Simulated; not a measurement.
# Ge7F2 (fluorine-terminated (110) film, 7 layers): band gap by G0W0 on PBEsol, part 3 of 3

Aim: the quasiparticle gap of Ge7F2 (fluorine-terminated (110) film, 7 layers), starting from PBEsol.

PBEsol, then G0W0 on it, plane waves, PAW. Known limits of the many-body steps: finite bands, screening cutoff and k mesh; no spin-orbit coupling in G0W0.

So far. Step 3 (Bands along the symmetry lines): Over mesh and path the gap is 0.389 eV, from k = Γ to k = (0.000, 0.500, 0.000). The least direct gap found is 0.393 eV, at k = Γ. The program's warnings for this run: xc potential rough in thin density.

## 4. One-shot GW

G0W0 replaces the xc potential by a self-energy built once from the orbitals of the start. Levels are corrected in the window of bands that the input names, at points of the mesh.

This step: G0W0 on PBEsol, plane waves, PAW; PAW set soft_1.

Contents of input.yaml:

```yaml
crystal:
  lattice:
    - [4.000810168, 0.0, 0.0]
    - [0.0, 5.658, 0.0]
    - [0.0, 0.0, 52.8]
  atoms:
    - { symbol: Ge, position: [0.0, 0.0033928893, 0.3862308782] }
    - { symbol: Ge, position: [0.0, 0.7502319534, 0.4241162141] }
    - { symbol: Ge, position: [0.5, 0.4997680466, 0.4241162141] }
    - { symbol: Ge, position: [0.5, 0.2466071107, 0.3862308782] }
    - { symbol: Ge, position: [0.0, 9.71569e-05, 0.4620571897] }
    - { symbol: Ge, position: [0.0, 0.7500229056, 0.5] }
    - { symbol: Ge, position: [0.5, 0.4999770944, 0.5] }
    - { symbol: Ge, position: [0.5, 0.2499028431, 0.4620571897] }
    - { symbol: Ge, position: [0.0, 9.71569e-05, 0.5379428103] }
    - { symbol: Ge, position: [0.0, 0.7502319534, 0.5758837859] }
    - { symbol: Ge, position: [0.5, 0.4997680466, 0.5758837859] }
    - { symbol: Ge, position: [0.5, 0.2499028431, 0.5379428103] }
    - { symbol: Ge, position: [0.0, 0.0033928893, 0.6137691218] }
    - { symbol: Ge, position: [0.5, 0.2466071107, 0.6137691218] }
    - { symbol: F, position: [0.0, 0.8179703255, 0.35985164] }
    - { symbol: F, position: [0.5, 0.4320296745, 0.35985164] }
    - { symbol: F, position: [0.0, 0.8179703255, 0.64014836] }
    - { symbol: F, position: [0.5, 0.4320296745, 0.64014836] }
  periodic: [true, true, false]
kpoints:
  mp_grid: { grid: [4, 4, 1] }
hamiltonian:
  xc: pbesol
  pseudopotentials: { kind: paw, paw: { folder: soft_1 }, xc_functional: pbe }
scf:
  occupations: { method: fixed }
  convergence: { dr2_threshold: 1.0e-10 }
gw:
  n_empty_bands: 1762
  ecut_chi: 75.0
  qp_bands: [v4, c4]
  qp_kpoints: band_edges
  screening: { model: contour_deformation }
```

Launch:

```
> dft run input.yaml --threads 3 --pin off --max-ram 92160MiB --backend cuda --events-out ev --progress --plain --runs-dir out --devices 1 --max-vram 13GiB
```

Numbers of over 12 decimals in the logs are rounded to 6 here.

Log:

```text
GPUs: using 1 of 1 available (devices: 1).
[...]
GPU FFT provider: cuFFT
GPU libraries: cuBLAS 13.8.2, cuFFT 12.4.0, cuSOLVER 12.3.4
Crystal: 18 atoms, lattice volume = 1195.212 Å³
Basis set: ecut = 420 eV, 23511 PW (Γ)
Bands: 135, of which v1, the nominal top of the filled ones, is band 112 counted from 1 (111 counted from 0)
Symmetry: 8 space group operations
[...]
k-points: 9 of 16
[...]
GPU buffer pool allocated for 388800 grid points (all kernels)
[...]
SCF iter   1: F=—  HF=-62752.974290 eV  |F-HF|=—  |Δ(HF+E_count)|=         —  Δρ=3.35e-2  dr2=1.31e1  ethr=3.10e-3  ⟨swp⟩=5.6  Hψ=4765  notcnv=0  defer=183
[...]
SCF iter  15: F=-62749.886164 eV  HF=-62749.886164 eV  |F-HF|=2.33e-10  |Δ(HF+E_count)|=  2.40e-10  Δρ=3.50e-8  dr2=2.02e-11  ethr=1.00e-12  ⟨swp⟩=19.9  Hψ=7186  notcnv=0
SCF 1 converged in 15 iterations: F = -62749.886164 eV  dr2 = 2.02e-11
[...]
the band table was solved once the SCF had ended and its energy, with any forces and stress, was formed, with the checks that follow a solve (5312 applications of the Hamiltonian). They found nothing against the state; the energy, forces and stress were not computed again (output.eigenvalues in the input reference)
WARN: Davidson subspace factor capped 4 → 1 for the GPU's memory: at factor 4, with no wavefunction block in host memory, the run is sure to hold 13.71 GiB on a GPU, at whatever concurrent solve slot count, and, with a margin of one panel a slot, 16.34 GiB, which is more than the 13.00 GiB that it may hold on any of its GPUs (the usable memory of the largest, or a typed --max-vram where that is less), so that it would at best start without that margin; at factor 1, at a slot count that it can fall to, it is reckoned to need 10.61 GiB there, which leaves a margin of the GPU budget of 13.00 GiB. [rest of the remark cut]
[...]
G₀W₀ screening: q 1/9
[... further progress lines ...]
SCF converged after 15 iterations
Free energy (F): -62749.886164 eV
[...]
Internal energy: -62749.886164 eV  (E = F + TS)
E sigma→0 (E₀):  -62749.886164 eV
Fermi energy:    -6.717986 eV
[...]
--- Band table (eV; the first three rows and the last of 9) ---
  k-point 0: bands = [... 108 lower, -7.3948, -7.2872, -6.8813, -6.7180, -6.3290, -5.9100, -5.5758, -5.2602, ... 19 higher]
  k-point 1: bands = [... 108 lower, -7.5951, -7.5630, -7.3367, -7.3203, -6.0460, -5.9286, -5.7716, -5.4558, ... 19 higher]
  k-point 2: bands = [... 108 lower, -8.1638, -7.9576, -7.6349, -7.6095, -6.3357, -6.2102, -5.6208, -5.6050, ... 19 higher]
  k-point 8: bands = [... 108 lower, -8.2710, -8.2710, -8.2523, -8.2523, -5.9994, -5.9994, -4.7632, -4.7632, ... 19 higher]
  ° read free of the cell's end (the report's vacuum.weakly_bound_levels)
--- G₀W₀: contour deformation, 8 samples at zero and on the imaginary axis and 1 off it, 16 q-points, 1762 empty bands' worth ---
  eigenvalues of the whole cell's RPA ε∞ on this k-mesh (on a slab, of 1 + 4πα/V) = 1.2629, 5.9798, 53.6760; static W/v taken at q = 0 is 0.181388
  gw.qp_kpoints: band_edges: 5 of 9 stored k-points solved, in 1 pass; an edge of the gap read off the rows below is read off those points alone
    valence top: of the k-points left out ik 4 came nearest to being solved in a further pass, in band 112 (counted from 1, as in the quasiparticle table): it holds the edge there only if its correction is more favourable than any solved in that band by at least 1.021 eV; those differ by 0.102 eV
    conduction bottom: of the k-points left out ik 3 came nearest to being solved in a further pass, in band 113 (counted from 1, as in the quasiparticle table): it holds the edge there only if its correction is more favourable than any solved in that band by at least 0.518 eV; those differ by 0.391 eV
  `?` marks the rows in doubt; gw_qp.tsv's column doubts and the gw_qp event give each row's grounds
    ik  band        ε_KS         Σx   Σc(E_QP)       V_xc       Z   E_QP_lin       E_QP  E_QP is
     0   109     -7.3948   -14.4397     0.5584   -13.7694  0.6850    -7.5086    -7.5067  root
     0   110     -7.2872   -16.6871     1.4552   -14.9333  0.7953    -7.5934    -7.5859  root ?
     0   111     -6.8813   -16.4457     1.2520   -14.9668  0.6670    -7.1232    -7.1081  root
     0   112     -6.7180   -15.9345     1.0135   -14.7132  0.6808    -6.9349    -6.9257  root
     0   113     -6.3290   -13.9497    -3.3258   -17.7673  0.6866    -5.7802    -5.8371  root ?
     0   114     -5.9100    -7.3224    -3.8145   -11.2431  0.6880    -5.8021    -5.8040  root
     0   115     -5.5758    -7.4630    -3.8835   -11.4797  0.6633    -5.4388    -5.4426  root
     0   116     -5.2602    -8.8008    -3.4838   -12.3886  0.6878    -5.1546    -5.1562  root
     1   109     -7.5951   -15.4219     1.2416   -13.9633  0.6725    -7.8229    -7.8122  root
     1   110     -7.5630   -15.3536     0.9486   -14.2634  0.6815    -7.7079    -7.7046  root
     1   111     -7.3367   -17.0884     1.6581   -15.1587  0.6588    -7.6307    -7.6083  root
     1   112     -7.3203   -16.8993     1.5900   -15.0431  0.6617    -7.6069    -7.5865  root
     1   113     -6.0460   -10.4112    -3.5151   -14.2156  0.6862    -5.7336    -5.7569  root
     1   114     -5.9286    -8.7005    -3.5384   -12.3927  0.6859    -5.7701    -5.7747  root
     1   115     -5.7716   -10.2255    -3.5939   -14.0979  0.6817    -5.4735    -5.4931  root
     1   116     -5.4558    -9.0799    -3.7593   -13.0756  0.8165    -5.1818    -5.2193  root
     2   109     -8.1638   -15.3867     1.4985   -13.6523  0.6688    -8.4123    -8.3998  root
     2   110     -7.9576   -16.5908     1.5383   -14.8363  0.6720    -8.1838    -8.1737  root
     2   111     -7.6349   -18.2314     2.1532   -15.7668  0.6488    -7.9847    -7.9463  root
     2   112     -7.6095   -18.1456     2.1060   -15.7304  0.6536    -7.9536    -7.9187  root
     2   113     -6.3357   -10.3395    -3.3318   -13.9078  0.6873    -6.0865    -6.0992  root
     2   114     -6.2102   -10.6659    -3.4510   -14.4054  0.6886    -5.8987    -5.9216  root
     2   115     -5.6208    -9.9429    -3.5757   -13.7844  0.7269    -5.2667    -5.3550  root ?
     2   116     -5.6050    -9.3524    -3.6057   -13.1732  0.8538    -5.3264    -5.3900  root
     6   109     -8.9158   -18.2320     2.5796   -15.3013  0.6326    -9.2809    -9.2668  root
     6   110     -8.9158   -18.2320     2.5796   -15.3013  0.6326    -9.2809    -9.2668  root
     6   111     -8.4289   -16.6864     1.8358   -14.5912  0.6662    -8.7044    -8.6883  root
     6   112     -8.4289   -16.6864     1.8358   -14.5912  0.6662    -8.7044    -8.6883  root
     6   113     -5.7131    -8.0494    -3.5772   -11.7278  0.6906    -5.6103    -5.6120  root
     6   114     -5.7131    -8.0494    -3.5772   -11.7278  0.6906    -5.6103    -5.6120  root
     6   115     -5.5953    -7.7583    -3.6512   -11.5029  0.6915    -5.5007    -5.5020  root
     6   116     -5.5953    -7.7583    -3.6512   -11.5029  0.6915    -5.5007    -5.5020  root
     8   109     -8.2710   -16.9632     1.8375   -14.8744  0.6635    -8.5373    -8.5222  root
     8   110     -8.2710   -16.9632     1.8375   -14.8744  0.6635    -8.5373    -8.5222  root
     8   111     -8.2523   -15.6275     1.3948   -14.0074  0.6709    -8.4888    -8.4776  root
     8   112     -8.2523   -15.6275     1.3948   -14.0074  0.6709    -8.4888    -8.4776  root
     8   113     -5.9994   -11.0643    -3.2562   -14.5719  0.6882    -5.7337    -5.7481  root
     8   114     -5.9994   -11.0643    -3.2562   -14.5719  0.6882    -5.7337    -5.7481  root
     8   115     -4.7632   -10.2652    -3.8217   -14.4109  0.6783    -4.4051    -4.4392  root
     8   116     -4.7632   -10.2652    -3.8217   -14.4109  0.6783    -4.4051    -4.4392  root
```

It took 11 min on 1 × NVIDIA H100 80GB HBM3 (shared by 6 runs) with 3 threads of AMD EPYC 7R13 (Zen 3), shared host; peak memory 13 GiB.

Numbers from this step:

```
bands summed                                    : 1874
plane waves in the screening matrix             : 1705
q-points in the mesh                            : 16
G0W0 gap over the corrected points              : 0.8266 eV
k of the valence top                            : 0, 0, 0
k of the conduction bottom                      : 0, -0.5, 0
starting gap on the mesh                        : 0.3823 eV
Z at the valence top                            : 0.6808
Z at the conduction bottom                      : 0.6873
least direct G0W0 gap over the corrected points : 1.089 eV
```

Over 5 of 9 irreducible mesh points the G0W0 gap is 0.827 eV, from k = Γ to k = (0.000, -0.500, 0.000). The PBEsol gap of this run on the mesh is 0.382 eV. The two states that bound the G0W0 gap lie that far apart at the start, so the correction of the gap is 0.827 − 0.382 = +0.445 eV. The start of this run differs from the step before in mesh (6×4×1 and 4×4×1). The program's warnings for this run: subspace factor gpu capped. The program marks 3 of the 40 corrected levels as in doubt (Σc rises), neither edge state among them.

Labels follow the order of the start: v1 is the top filled band, c1 the lowest empty one; levels that stay degenerate share a row, the window can cut a multiplet, doubted levels are not marked in this list, bands outside the window were not corrected, and the list may be a part of the corrected levels. Levels before and after the correction, in eV, zero at the valence-band top of each column:

|  | conduction bottom | valence top |
| --- | --- | --- |
| Kohn-Sham | 0.38 | 0.00 |
| G0W0 | 0.83 | 0.00 |

|  | level | occupation | energy (eV) |
| --- | --- | --- | --- |
| Kohn-Sham | Γ v3 | 2 | -0.569 |
| Kohn-Sham | Γ v2 | 2 | -0.163 |
| Kohn-Sham | Γ v1 | 2 | 0.000 |
| Kohn-Sham | Γ c1 | 0 | 0.389 |
| Kohn-Sham | Γ c2 | 0 | 0.808 |
| Kohn-Sham | Γ c3 | 0 | 1.142 |
| Kohn-Sham | (0 -0.5 0) v3 | 2 | -1.240 |
| Kohn-Sham | (0 -0.5 0) v2 | 2 | -0.917 |
| Kohn-Sham | (0 -0.5 0) v1 | 2 | -0.891 |
| Kohn-Sham | (0 -0.5 0) c1 | 0 | 0.382 |
| Kohn-Sham | (0 -0.5 0) c2 | 0 | 0.508 |
| Kohn-Sham | (0 -0.5 0) c3 | 0 | 1.097 |
| G0W0 | Γ v3 | 2 | -0.660 |
| G0W0 | Γ v2 | 2 | -0.182 |
| G0W0 | Γ v1 | 2 | 0.000 |
| G0W0 | Γ c1 | 0 | 1.089 |
| G0W0 | Γ c2 | 0 | 1.122 |
| G0W0 | Γ c3 | 0 | 1.483 |
| G0W0 | (0 -0.5 0) v3 | 2 | -1.248 |
| G0W0 | (0 -0.5 0) v2 | 2 | -1.021 |
| G0W0 | (0 -0.5 0) v1 | 2 | -0.993 |
| G0W0 | (0 -0.5 0) c1 | 0 | 0.827 |
| G0W0 | (0 -0.5 0) c2 | 0 | 1.004 |
| G0W0 | (0 -0.5 0) c3 | 0 | 1.571 |

The parts of the quasiparticle energy for the two states that bound the G0W0 gap, in eV on the run's own scale (QP = start + Σx + Σc − Vxc, with Σc at the quasiparticle energy):

| edge | k | band | start | Σx | Σc | Vxc | Z | QP |
| --- | --- | --- | --- | --- | --- | --- | --- | --- |
| valence top | Γ | 112 | −6.718 | −15.934 | 1.014 | −14.713 | 0.681 | −6.926 |
| conduction bottom | (0.000, -0.500, 0.000) | 113 | −6.336 | −10.339 | −3.332 | −13.908 | 0.687 | −6.099 |

## 5. The runs together

Each gap is the least one over the points named; times are wall times on shared hosts, not benchmarks. A G0W0 time includes the run's own self-consistent start. Symmetry makes (0.000, 0.500, 0.000) and (0.000, -0.500, 0.000) one point.

| level | mesh | files, cutoff | bands summed, screening | points | gap (eV) | valence top | conduction bottom | least direct gap (eV) | time |
| --- | --- | --- | --- | --- | --- | --- | --- | --- | --- |
| PBEsol | 6×4×1 | soft_1 PAW, 420 eV | - | mesh and path | 0.389 | Γ | (0.000, 0.500, 0.000) | 0.393 | 18 s |
| G0W0@PBEsol | 4×4×1 | soft_1 PAW, 420 eV | 1874, 75 eV | 5 of 9 irreducible mesh points | 0.827 | Γ | (0.000, -0.500, 0.000) | 1.089 | 11 min |

## 6. Results

| Quantity | Value |
| --- | --- |
| PBEsol gap over mesh and path | 0.389 eV, from k = Γ to k = (0.000, 0.500, 0.000) |
| G0W0@PBEsol gap over 5 of 9 irreducible mesh points | 0.827 eV, from k = Γ to k = (0.000, -0.500, 0.000) |
| GW settings | 4×4×1 mesh, 1762 empty bands, screening to 75 eV, PAW set soft_1 files |
| known limits | finite bands, screening cutoff and k mesh; no spin-orbit coupling in G0W0 |

What this shows: Over 5 of 9 irreducible mesh points the G0W0 gap is 0.827 eV, from k = Γ to k = (0.000, -0.500, 0.000). The PBEsol gap of this run on the mesh is 0.382 eV. The two states that bound the G0W0 gap lie that far apart at the start, so the correction of the gap is 0.827 − 0.382 = +0.445 eV. The valence state moves by −6.926 − (−6.718) = −0.208 eV and the conduction state by −6.099 − (−6.336) = +0.237 eV, on the run's own scale; how far single levels stand from their limit in bands is not shown. Both edges that PBEsol shows over mesh and path lie at k points where levels were corrected. Levels at other points were not corrected, so a lower G0W0 gap elsewhere in the zone is not ruled out. No second run with other bands and screening cutoff is shown, so the distance to the basis limit is not known. For the G0W0 step: the program's warnings for this run: subspace factor gpu capped. The program marks 3 of the 40 corrected levels as in doubt (Σc rises), neither edge state among them. The G0W0 runs are scalar-relativistic. No pair of G0W0 runs that differ in the mesh alone is shown (4×4×1 is a supercell whose nearest images lie 16 Å apart), so the error from the mesh is not known here. G0W0 is shown with one set of atomic data (soft_1 PAW), so the error from the files is not known here.

[Paths, hosts, dates, memory and timing lines, banners, echoed tables and standing remarks are left out of the program output.]

[Logs are printed without paths, hosts, clocks, repeated set-up lines and the standing remarks that a program may print on its own settings, such as how far it seeks lower states.]

[Runs of the session that timed out or met a known fault of the program may be left out.]

[Cells called generated may have been cut or substituted from an entry of the Crystallography Open Database or the Materials Project.]

[Hosts, paths, dates, database ids (printed as entryN), source tags and the programs' standing remarks are cut or masked in the printed files.]
